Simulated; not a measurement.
# Molecular dynamics of generalised stacking fault on (110) of a KCl-RbCl solid solution (80 atoms)

Aim: follow generalised stacking fault on (110) of a KCl-RbCl solid solution (80 atoms) for a short time with forces from DFT, then look at structure and electrons in the last frame.

Calculated with an electronic-structure code; Kohn-Sham DFT, PBE, PAW (set soft_2), plane waves.

## Step 1: Set-up

The cell holds 80 atoms: 13 Rb, 40 Cl and 27 K. Its edges and angles: a = 7.339 Å, b = 10.379 Å, c = 26.050 Å, α = 90.0°, β = 89.3°, γ = 90.0°. It derives from KCl and RbCl. CsCl-type KCl lattice (a = 3.6697 Å, the value set for the mixture), cell with z along [110], 2 x 2 x 5 periods; the third cell vector is tilted by 0.083 of [001] and lengthened by 0.1 Å, so the cell holds one fault; displaced by a Gaussian of 0.01 Å; 13 of 40 K sites given to Rb at random (lattice constant by Vegard's rule between KCl and RbCl).

Limits known from the start: The host structure and its lattice constant were typed by rule, without a check against the phase diagram.

## Step 2: Dynamics started at 300 K

A Nosé–Hoover thermostat steers the temperature while disturbing the dynamics little. The time step is 2.0 fs.

input.yaml

```yaml
crystal:
  lattice:
    - [7.3394, 0.0, 0.0]
    - [0.0, 10.37948, 0.0]
    - [0.30583, 0.0, 26.0487]
  atoms:
    - { symbol: Rb, position: [0.95766, 0.00092, 0.99566] }
    - { symbol: Cl, position: [0.24524, 0.00062, 0.09925] }
    - { symbol: K, position: [0.4591, 0.99894, 0.99608] }
    - { symbol: Cl, position: [0.74728, 0.9991, 0.09992] }
    - { symbol: K, position: [0.95613, 0.49869, 0.99572] }
    - { symbol: Cl, position: [0.24734, 0.49817, 0.09923] }
    - { symbol: K, position: [0.45592, 0.49943, 0.99551] }
    - { symbol: Cl, position: [0.74883, 0.49891, 0.09929] }
    - { symbol: K, position: [0.99727, 0.25071, 0.09866] }
    - { symbol: Cl, position: [0.24294, 0.24935, 0.19882] }
    - { symbol: Rb, position: [0.49586, 0.24975, 0.0991] }
    - { symbol: Cl, position: [0.74324, 0.24953, 0.19853] }
    - { symbol: K, position: [0.99373, 0.99888, 0.19899] }
    - { symbol: Cl, position: [0.23821, 0.00132, 0.29812] }
    - { symbol: Rb, position: [0.49155, 0.00078, 0.19902] }
    - { symbol: Cl, position: [0.73799, 0.99887, 0.29884] }
    - { symbol: K, position: [0.99454, 0.74814, 0.09963] }
    - { symbol: Cl, position: [0.24069, 0.75033, 0.19914] }
    - { symbol: K, position: [0.49726, 0.75142, 0.09866] }
    - { symbol: Cl, position: [0.74288, 0.74958, 0.1989] }
    - { symbol: K, position: [0.99152, 0.50196, 0.19937] }
    - { symbol: Cl, position: [0.23733, 0.49997, 0.29846] }
    - { symbol: K, position: [0.49166, 0.50155, 0.19845] }
    - { symbol: Cl, position: [0.73839, 0.49973, 0.29901] }
    - { symbol: K, position: [0.98596, 0.24855, 0.29879] }
    - { symbol: Cl, position: [0.23285, 0.25023, 0.39814] }
    - { symbol: K, position: [0.48884, 0.24952, 0.29866] }
    - { symbol: Cl, position: [0.73098, 0.25172, 0.39778] }
    - { symbol: Rb, position: [0.98073, 0.99859, 0.39799] }
    - { symbol: Cl, position: [0.22904, 0.00269, 0.49788] }
    - { symbol: Rb, position: [0.48035, 0.00218, 0.39826] }
    - { symbol: Cl, position: [0.72964, 0.99894, 0.49801] }
    - { symbol: K, position: [0.98741, 0.74991, 0.29759] }
    - { symbol: Cl, position: [0.23163, 0.75149, 0.3978] }
    - { symbol: Rb, position: [0.48758, 0.75012, 0.2985] }
    - { symbol: Cl, position: [0.73373, 0.7496, 0.39834] }
    - { symbol: K, position: [0.98395, 0.50076, 0.39757] }
    - { symbol: Cl, position: [0.22662, 0.49905, 0.49769] }
    - { symbol: K, position: [0.48422, 0.49924, 0.39807] }
    - { symbol: Cl, position: [0.72841, 0.50026, 0.49752] }
    - { symbol: Rb, position: [0.9796, 0.24981, 0.49807] }
    - { symbol: Cl, position: [0.22381, 0.24918, 0.5978] }
    - { symbol: K, position: [0.47996, 0.25017, 0.49754] }
    - { symbol: Cl, position: [0.72619, 0.24835, 0.59776] }
    - { symbol: K, position: [0.97587, 0.99892, 0.59714] }
    - { symbol: Cl, position: [0.22262, 0.99979, 0.6969] }
    - { symbol: K, position: [0.47858, 0.99889, 0.59774] }
    - { symbol: Cl, position: [0.71923, 0.00089, 0.6967] }
    - { symbol: K, position: [0.98101, 0.75044, 0.49765] }
    - { symbol: Cl, position: [0.22469, 0.74896, 0.59783] }
    - { symbol: K, position: [0.48192, 0.75048, 0.49779] }
    - { symbol: Cl, position: [0.72448, 0.74877, 0.59786] }
    - { symbol: K, position: [0.97481, 0.49884, 0.59711] }
    - { symbol: Cl, position: [0.2206, 0.4991, 0.69631] }
    - { symbol: Rb, position: [0.47522, 0.49942, 0.59705] }
    - { symbol: Cl, position: [0.72013, 0.50057, 0.69699] }
    - { symbol: Rb, position: [0.97159, 0.25001, 0.69702] }
    - { symbol: Cl, position: [0.21494, 0.24898, 0.79682] }
    - { symbol: K, position: [0.47079, 0.24964, 0.69698] }
    - { symbol: Cl, position: [0.71813, 0.25107, 0.79683] }
    - { symbol: K, position: [0.96796, 0.00029, 0.79629] }
    - { symbol: Cl, position: [0.21193, 0.9996, 0.89657] }
    - { symbol: K, position: [0.46803, 0.00109, 0.79594] }
    - { symbol: Cl, position: [0.71342, 0.00119, 0.896] }
    - { symbol: Rb, position: [0.96901, 0.74889, 0.69675] }
    - { symbol: Cl, position: [0.21363, 0.74988, 0.79577] }
    - { symbol: K, position: [0.47315, 0.74961, 0.69764] }
    - { symbol: Cl, position: [0.71721, 0.74917, 0.79655] }
    - { symbol: Rb, position: [0.96586, 0.50013, 0.79658] }
    - { symbol: Cl, position: [0.21436, 0.50137, 0.89549] }
    - { symbol: Rb, position: [0.46835, 0.50019, 0.79643] }
    - { symbol: Cl, position: [0.71474, 0.49923, 0.89666] }
    - { symbol: K, position: [0.96096, 0.24854, 0.89646] }
    - { symbol: Cl, position: [0.20945, 0.24951, 0.99587] }
    - { symbol: K, position: [0.4637, 0.24925, 0.89615] }
    - { symbol: Cl, position: [0.70766, 0.2492, 0.99604] }
    - { symbol: K, position: [0.96359, 0.74971, 0.89558] }
    - { symbol: Cl, position: [0.20751, 0.74949, 0.99572] }
    - { symbol: Rb, position: [0.46426, 0.75033, 0.89632] }
    - { symbol: Cl, position: [0.7108, 0.75161, 0.99571] }
kpoints:
  mp_grid: { grid: [1, 1, 1] }
hamiltonian:
  xc: pbe
scf:
  occupations: { method: gaussian, width: 0.05 }
output:
  forces: true
md:
  timestep: 2.0
  n_steps: 48
  ensemble: nvt_nose_hoover
  temperature: 300
  initial_velocities: maxwell_boltzmann
  seed: 7947
```

On the command line:

```console
dft run input.yaml --threads 8 --pin off --max-ram 15872MiB --backend cpu --events-out ev --progress --plain --runs-dir out
```

Numbers of over 12 decimals in the logs are rounded to 6 here.

The log of the run:

```text
Warning: md: disabling space-group detection — thermal motion breaks the input geometry's symmetry, so no spatial operation reduces the k-mesh or symmetrises the density; time reversal is kept, so that k and −k are solved as one point where they differ and the mesh holds both, and exact exchange and, on two spinor components, a DFT+U term hold to it where the run has them: [...]
Engine: dft, aarch64-unknown-linux-gnu
Pseudopotentials: kind: paw
Pseudopotential: Rb, paw, valence charge 9, recommended cutoff 420 eV (normal), Rb.paw
Pseudopotential: Cl, paw, valence charge 7, recommended cutoff 420 eV (normal), Cl.paw
Pseudopotential: K, paw, valence charge 9, recommended cutoff 420 eV (normal), K.paw
[... 5 lines on functional and potentials left out ...]
Crystal: 80 atoms, lattice volume = 1984.368 Å³
Basis set: ecut = 420 eV, 38805 PW (Γ), exchange–correlation on 100×144×360 points (8 copies of the dense FFT grid, shifted against one another)
Bands: 400, of which v1, the nominal top of the filled ones, is band 320 counted from 1 (319 counted from 0)
Symmetry: 1 space group operations
k-points: 1
[... 7 lines on functional and potentials left out ...]
Initial density: superposition of atomic densities (neutral atoms: chi_scale 0, normalization atom), corrected by the library's trained network
Initial wavefunctions: pseudopotential atomic-orbital guess
Functional: x = pbe(κ = 0.804, μ = 0.219515), c = pbe(β = 0.066725)
SCF iter   1: F=—  HF=-127318.356959 eV  |F-HF|=—  |Δ(HF+E_count)|=         —  Δρ=1.81e-3  dr2=7.14e-2  ethr=1.77e-3  ⟨swp⟩=11.0  Hψ=2233  notcnv=0  defer=26
preconditioner: auto → Resta (q_TF=auto, 2.259 Å⁻¹)  ε∞=2.9  [insulator: Δε(μ)=5.559 eV  Ē_g=14.162 eV  σ=0.050 eV  W_gap=1.00  n_scr=404 (ndim 8)  ℏωp=19.7 eV  f_vac=0.000  D(μ)=0.00/eV (n_scr^D=0)  ε∞_Penn≈2.9]
SCF iter   2: F=—  HF=-127318.310840 eV  |F-HF|=—  |Δ(HF+E_count)|=   4.61e-2  Δρ=8.52e-4  dr2=1.48e-2  ethr=1.12e-5  ⟨swp⟩=2.0  Hψ=757  notcnv=0  defer=40
SCF iter   3: F=—  HF=-127318.313859 eV  |F-HF|=—  |Δ(HF+E_count)|=   3.02e-3  Δρ=3.07e-4  dr2=2.73e-3  ethr=2.31e-6  ⟨swp⟩=3.0  Hψ=676  notcnv=0  defer=40
SCF iter   4: F=—  HF=-127318.315101 eV  |F-HF|=—  |Δ(HF+E_count)|=   1.24e-3  Δρ=5.81e-5  dr2=9.86e-5  ethr=4.26e-7  ⟨swp⟩=2.0  Hψ=446  notcnv=0  defer=40
SCF iter   5: F=—  HF=-127318.315155 eV  |F-HF|=—  |Δ(HF+E_count)|=   5.46e-5  Δρ=1.35e-5  dr2=4.05e-6  ethr=1.54e-8  ⟨swp⟩=2.0  Hψ=606  notcnv=0  defer=40
SCF iter   6: F=—  HF=-127318.314676 eV  |F-HF|=—  |Δ(HF+E_count)|=   4.79e-4  Δρ=3.70e-6  dr2=3.09e-7  ethr=6.34e-10  ⟨swp⟩=2.0  Hψ=679  notcnv=0  defer=46
SCF iter   7: F=-127318.314676 eV  HF=-127318.314676 eV  |F-HF|=7.03e-9  |Δ(HF+E_count)|=   2.32e-7  Δρ=9.70e-7  dr2=1.98e-8  ethr=1.25e-11  ⟨swp⟩=4.0  Hψ=1159  notcnv=0
SCF 1 converged in 7 iterations: F = -127318.314676 eV  dr2 = 1.98e-8
  greatest PAW one-centre occupation: 0.987 electrons in one spin orbital (limit 2), on the K atom at site 52 (counted from 0), in its partial waves of l = 0
md step     0: t =     0.00 fs  T =   300.0 K  F+E_penalty+E_count = -127318.31467648 eV  E_kin = 3.063462 eV  conserved = -127315.25121450 eV  (7 SCF iters)
[... from here on, the SCF cycles and remarks between the steps are left out ...]
md step     1: t =     2.00 fs  T =   298.9 K  F+E_penalty+E_count = -127318.30317743 eV  E_kin = 3.051970 eV  conserved = -127315.25120868 eV  (6 SCF iters)
md step     2: t =     4.00 fs  T =   296.6 K  F+E_penalty+E_count = -127318.27971332 eV  E_kin = 3.028531 eV  conserved = -127315.25119499 eV  (6 SCF iters)
md step     3: t =     6.00 fs  T =   293.1 K  F+E_penalty+E_count = -127318.24450595 eV  E_kin = 2.993384 eV  conserved = -127315.25117422 eV  (6 SCF iters)
md step     4: t =     8.00 fs  T =   288.6 K  F+E_penalty+E_count = -127318.19790186 eV  E_kin = 2.946902 eV  conserved = -127315.25114673 eV  (6 SCF iters)
md step     5: t =    10.00 fs  T =   283.0 K  F+E_penalty+E_count = -127318.14037030 eV  E_kin = 2.889590 eV  conserved = -127315.25111126 eV  (2 SCF iters)
md step     6: t =    12.00 fs  T =   276.4 K  F+E_penalty+E_count = -127318.07250008 eV  E_kin = 2.822073 eV  conserved = -127315.25106775 eV  (2 SCF iters)
md step     7: t =    14.00 fs  T =   268.8 K  F+E_penalty+E_count = -127317.99499567 eV  E_kin = 2.745098 eV  conserved = -127315.25101730 eV  (2 SCF iters)
md step     8: t =    16.00 fs  T =   260.4 K  F+E_penalty+E_count = -127317.90867217 eV  E_kin = 2.659524 eV  conserved = -127315.25096025 eV  (2 SCF iters)
md step     9: t =    18.00 fs  T =   251.3 K  F+E_penalty+E_count = -127317.81444912 eV  E_kin = 2.566311 eV  conserved = -127315.25089727 eV  (2 SCF iters)
md step    10: t =    20.00 fs  T =   241.5 K  F+E_penalty+E_count = -127317.71334300 eV  E_kin = 2.466516 eV  conserved = -127315.25082955 eV  (6 SCF iters)
md step    11: t =    22.00 fs  T =   231.2 K  F+E_penalty+E_count = -127317.60645799 eV  E_kin = 2.361278 eV  conserved = -127315.25075699 eV  (2 SCF iters)
md step    12: t =    24.00 fs  T =   220.5 K  F+E_penalty+E_count = -127317.49497527 eV  E_kin = 2.251808 eV  conserved = -127315.25067957 eV  (2 SCF iters)
md step    13: t =    26.00 fs  T =   209.5 K  F+E_penalty+E_count = -127317.38014030 eV  E_kin = 2.139370 eV  conserved = -127315.25059868 eV  (2 SCF iters)
md step    14: t =    28.00 fs  T =   198.3 K  F+E_penalty+E_count = -127317.26324812 eV  E_kin = 2.025273 eV  conserved = -127315.25051553 eV  (3 SCF iters)
md step    15: t =    30.00 fs  T =   187.1 K  F+E_penalty+E_count = -127317.14562662 eV  E_kin = 1.910847 eV  conserved = -127315.25043136 eV  (2 SCF iters)
md step    16: t =    32.00 fs  T =   176.0 K  F+E_penalty+E_count = -127317.02861817 eV  E_kin = 1.797429 eV  conserved = -127315.25034735 eV  (3 SCF iters)
md step    17: t =    34.00 fs  T =   165.1 K  F+E_penalty+E_count = -127316.91355913 eV  E_kin = 1.686345 eV  conserved = -127315.25026466 eV  (2 SCF iters)
md step    18: t =    36.00 fs  T =   154.6 K  F+E_penalty+E_count = -127316.80175849 eV  E_kin = 1.578882 eV  conserved = -127315.25018484 eV  (3 SCF iters)
md step    19: t =    38.00 fs  T =   144.6 K  F+E_penalty+E_count = -127316.69447546 eV  E_kin = 1.476276 eV  conserved = -127315.25010960 eV  (2 SCF iters)
md step    20: t =    40.00 fs  T =   135.1 K  F+E_penalty+E_count = -127316.59289703 eV  E_kin = 1.379687 eV  conserved = -127315.25004057 eV  (5 SCF iters)
md step    21: t =    42.00 fs  T =   126.3 K  F+E_penalty+E_count = -127316.49811627 eV  E_kin = 1.290184 eV  conserved = -127315.24997809 eV  (3 SCF iters)
md step    22: t =    44.00 fs  T =   118.4 K  F+E_penalty+E_count = -127316.41111204 eV  E_kin = 1.208721 eV  conserved = -127315.24992338 eV  (2 SCF iters)
md step    23: t =    46.00 fs  T =   111.3 K  F+E_penalty+E_count = -127316.33273133 eV  E_kin = 1.136126 eV  conserved = -127315.24987861 eV  (2 SCF iters)
[...]
md step    41: t =    82.00 fs  T =   139.9 K  F+E_penalty+E_count = -127316.45781255 eV  E_kin = 1.428888 eV  conserved = -127315.25041504 eV  (3 SCF iters)
md step    42: t =    84.00 fs  T =   146.7 K  F+E_penalty+E_count = -127316.51353120 eV  E_kin = 1.498218 eV  conserved = -127315.25046528 eV  (2 SCF iters)
md step    43: t =    86.00 fs  T =   153.4 K  F+E_penalty+E_count = -127316.56835944 eV  E_kin = 1.566823 eV  conserved = -127315.25051252 eV  (2 SCF iters)
md step    44: t =    88.00 fs  T =   160.0 K  F+E_penalty+E_count = -127316.62141463 eV  E_kin = 1.633740 eV  conserved = -127315.25055548 eV  (3 SCF iters)
md step    45: t =    90.00 fs  T =   166.3 K  F+E_penalty+E_count = -127316.67188161 eV  E_kin = 1.698079 eV  conserved = -127315.25059302 eV  (2 SCF iters)
md step    46: t =    92.00 fs  T =   172.3 K  F+E_penalty+E_count = -127316.71902487 eV  E_kin = 1.759042 eV  conserved = -127315.25062413 eV  (2 SCF iters)
md step    47: t =    94.00 fs  T =   177.8 K  F+E_penalty+E_count = -127316.76219921 eV  E_kin = 1.815933 eV  conserved = -127315.25064836 eV  (2 SCF iters)
md step    48: t =    96.00 fs  T =   182.9 K  F+E_penalty+E_count = -127316.80085882 eV  E_kin = 1.868166 eV  conserved = -127315.25066675 eV  (6 SCF iters)
SCF converged after 6 iterations
Free energy (F): -127316.800859 eV
Harris-Foulkes:  -127316.800859 eV  (|F-HF|=4.70e-9)
Internal energy: -127316.800859 eV  (E = F + TS)
E sigma→0 (E₀):  -127316.800859 eV
Fermi energy:    6.527823 eV
--- Per-component energies (eV) ---
  E_band       = -3475.347542
  E_kinetic    = 15955.112677
  E_local      = -27371.703120  (includes V_loc(G=0)·N_el)
  E_nonlocal   = 3738.895219
  E_hartree    = 8282.117101
  E_xc         = -9713.080586
  E_vxc        = -11220.884428  (∫ρ·V_xc dr)
  E_paw        = -81522.015916  (= ΣΔE_a)
  E_vpaw       = -1141.005858  (= ΣTr[D̂ρ^β])
  E_aug_tail   = 0.003482  (compensation charges beyond the density's cutoff)
  E_ewald      = -36686.129716
  E_smearing   = -0.000000  (= −TS)
  E_closure    = -0.000000  (closes the sum)
  Σ components = -127316.800859   (vs F -127316.800859, Δ=0.00e0)
--- Forces (eV/Å), atoms counted from 1 ---
  atom   1  Rb    -0.04200926     0.12493755    -0.09876924
  atom   2  Cl    -0.09091478    -0.02930452     0.00611957
  atom   3  K     -0.08524119     0.15012280    -0.11183288
  atom   4  Cl    -0.01162900     0.10658940     0.10018177
  atom   5  K     -0.01101228     0.03496882     0.00017691
  atom   6  Cl     0.03112883    -0.53141482     0.12192915
  atom   7  K      0.14493579     0.16595769    -0.11903038
  atom   8  Cl    -0.05999008     0.07677750     0.19725974
  atom   9  K     -0.02105301     0.32449053    -0.38562568
  atom  10  Cl    -0.01415042    -0.65128685    -0.27751640
  atom  11  Rb     0.14363386    -0.19426844     0.19703268
  atom  12  Cl    -0.31177594     0.05935178     0.12561547
  atom  13  K     -0.04096809     0.05722865     0.14878891
  atom  14  Cl     0.32871346    -0.08954049     0.18361506
[...]
atom  79  Rb     0.32618052    -0.25735856     0.25820534
  atom  80  Cl     0.16683685     0.05189993    -0.05082917
  max |Σ_I F_I| component: 5.39e-5 eV/Å
--- MD trajectory: 48 steps, t = 0.0 → 96.0 fs ---
  final state: T = 182.9 K   F+E_penalty+E_count = -127316.80085882 eV   E_kin = 1.868166 eV
  conserved energy: peak-to-peak 1.409e-3 eV (1.762e-5 eV/atom) over 96.0 fs
```

Run time: 4.3 min. Hardware: 8 threads of Arm Neoverse V2, shared host; peak memory 2.6 GiB.

Reading the cycles: dr2 is the Hartree energy of the density residual (eV), the measure of convergence; HF is the Harris–Foulkes estimate of the energy, which meets the free energy F at convergence.

The program notes that it switched symmetry off.

The trajectory, sampled:

```
time (fs)  T (K)  potential (meV/atom)  conserved (meV/atom)
      0.0    300                   0.0                  0.00
      6.0    293                   0.9                  0.00
     12.0    276                   3.0                  0.00
     20.0    242                   7.5                  0.00
     26.0    210                  11.7                  0.01
     32.0    176                  16.1                  0.01
     38.0    145                  20.3                  0.01
     44.0    118                  23.8                  0.02
     52.0     96                  27.0                  0.02
     58.0     90                  28.0                  0.02
     64.0     93                  28.0                  0.02
     70.0    103                  26.9                  0.01
     76.0    120                  25.2                  0.01
     84.0    147                  22.5                  0.01
     90.0    166                  20.5                  0.01
     96.0    183                  18.9                  0.01
```

Mean square displacement from the first frame to the last: Rb 0.028 Å², Cl 0.052 Å², K 0.031 Å².

Table of mean square displacement by time lag:

```
time lag (fs)  Cl (Å²)   K (Å²)  Rb (Å²)
          2.0   5.4e-5   3.3e-5   1.9e-5
          4.0   2.1e-4   1.3e-4   7.4e-5
          6.0   4.8e-4   2.9e-4   1.7e-4
          8.0   8.4e-4   5.1e-4   2.9e-4
         10.0  0.00129   7.8e-4   4.6e-4
         12.0  0.00184  0.00110   6.5e-4
         14.0  0.00247  0.00147   8.8e-4
         16.0  0.00319  0.00189  0.00114
         18.0  0.00398  0.00235  0.00143
         20.0  0.00483  0.00284  0.00174
         22.0  0.00576  0.00337  0.00209
         24.0  0.00674  0.00393  0.00246
         26.0  0.00778  0.00452  0.00286
         28.0  0.00886  0.00513  0.00328
         30.0  0.00999  0.00577  0.00373
         32.0   0.0112  0.00642  0.00420
         34.0   0.0124  0.00708  0.00469
         36.0   0.0136  0.00776  0.00520
         38.0   0.0148  0.00845  0.00572
         40.0   0.0161  0.00914  0.00627
         42.0   0.0174  0.00984  0.00684
         44.0   0.0187   0.0106  0.00742
         46.0   0.0200   0.0113  0.00802
         48.0   0.0213   0.0120  0.00864
```

Over the second half of 96 fs the temperature averages 122 K, rising from about 96 to 169 K (means over the first and last quarter of that half). The conserved energy stays within 0.018 meV/atom, peak to peak. From first frame to last Cl has the largest mean square displacement, 0.052 Å² at the end; the farthest move is 0.46 Å. The mean temperature of 122 K lies well off the 300 K of the input, so the thermostat hasn't yet brought the run to equilibrium. The run spans 0.10 ps, too short for its means to be equilibrium values.

[end of part 1 of 2]

[Logs are printed without paths, hosts, clocks, repeated set-up lines and the standing remarks that a program may print on its own settings, such as how far it seeks lower states.]

[Hosts, paths, dates, database ids (printed as entryN), source tags and the programs' standing remarks are cut or masked in the printed files.]
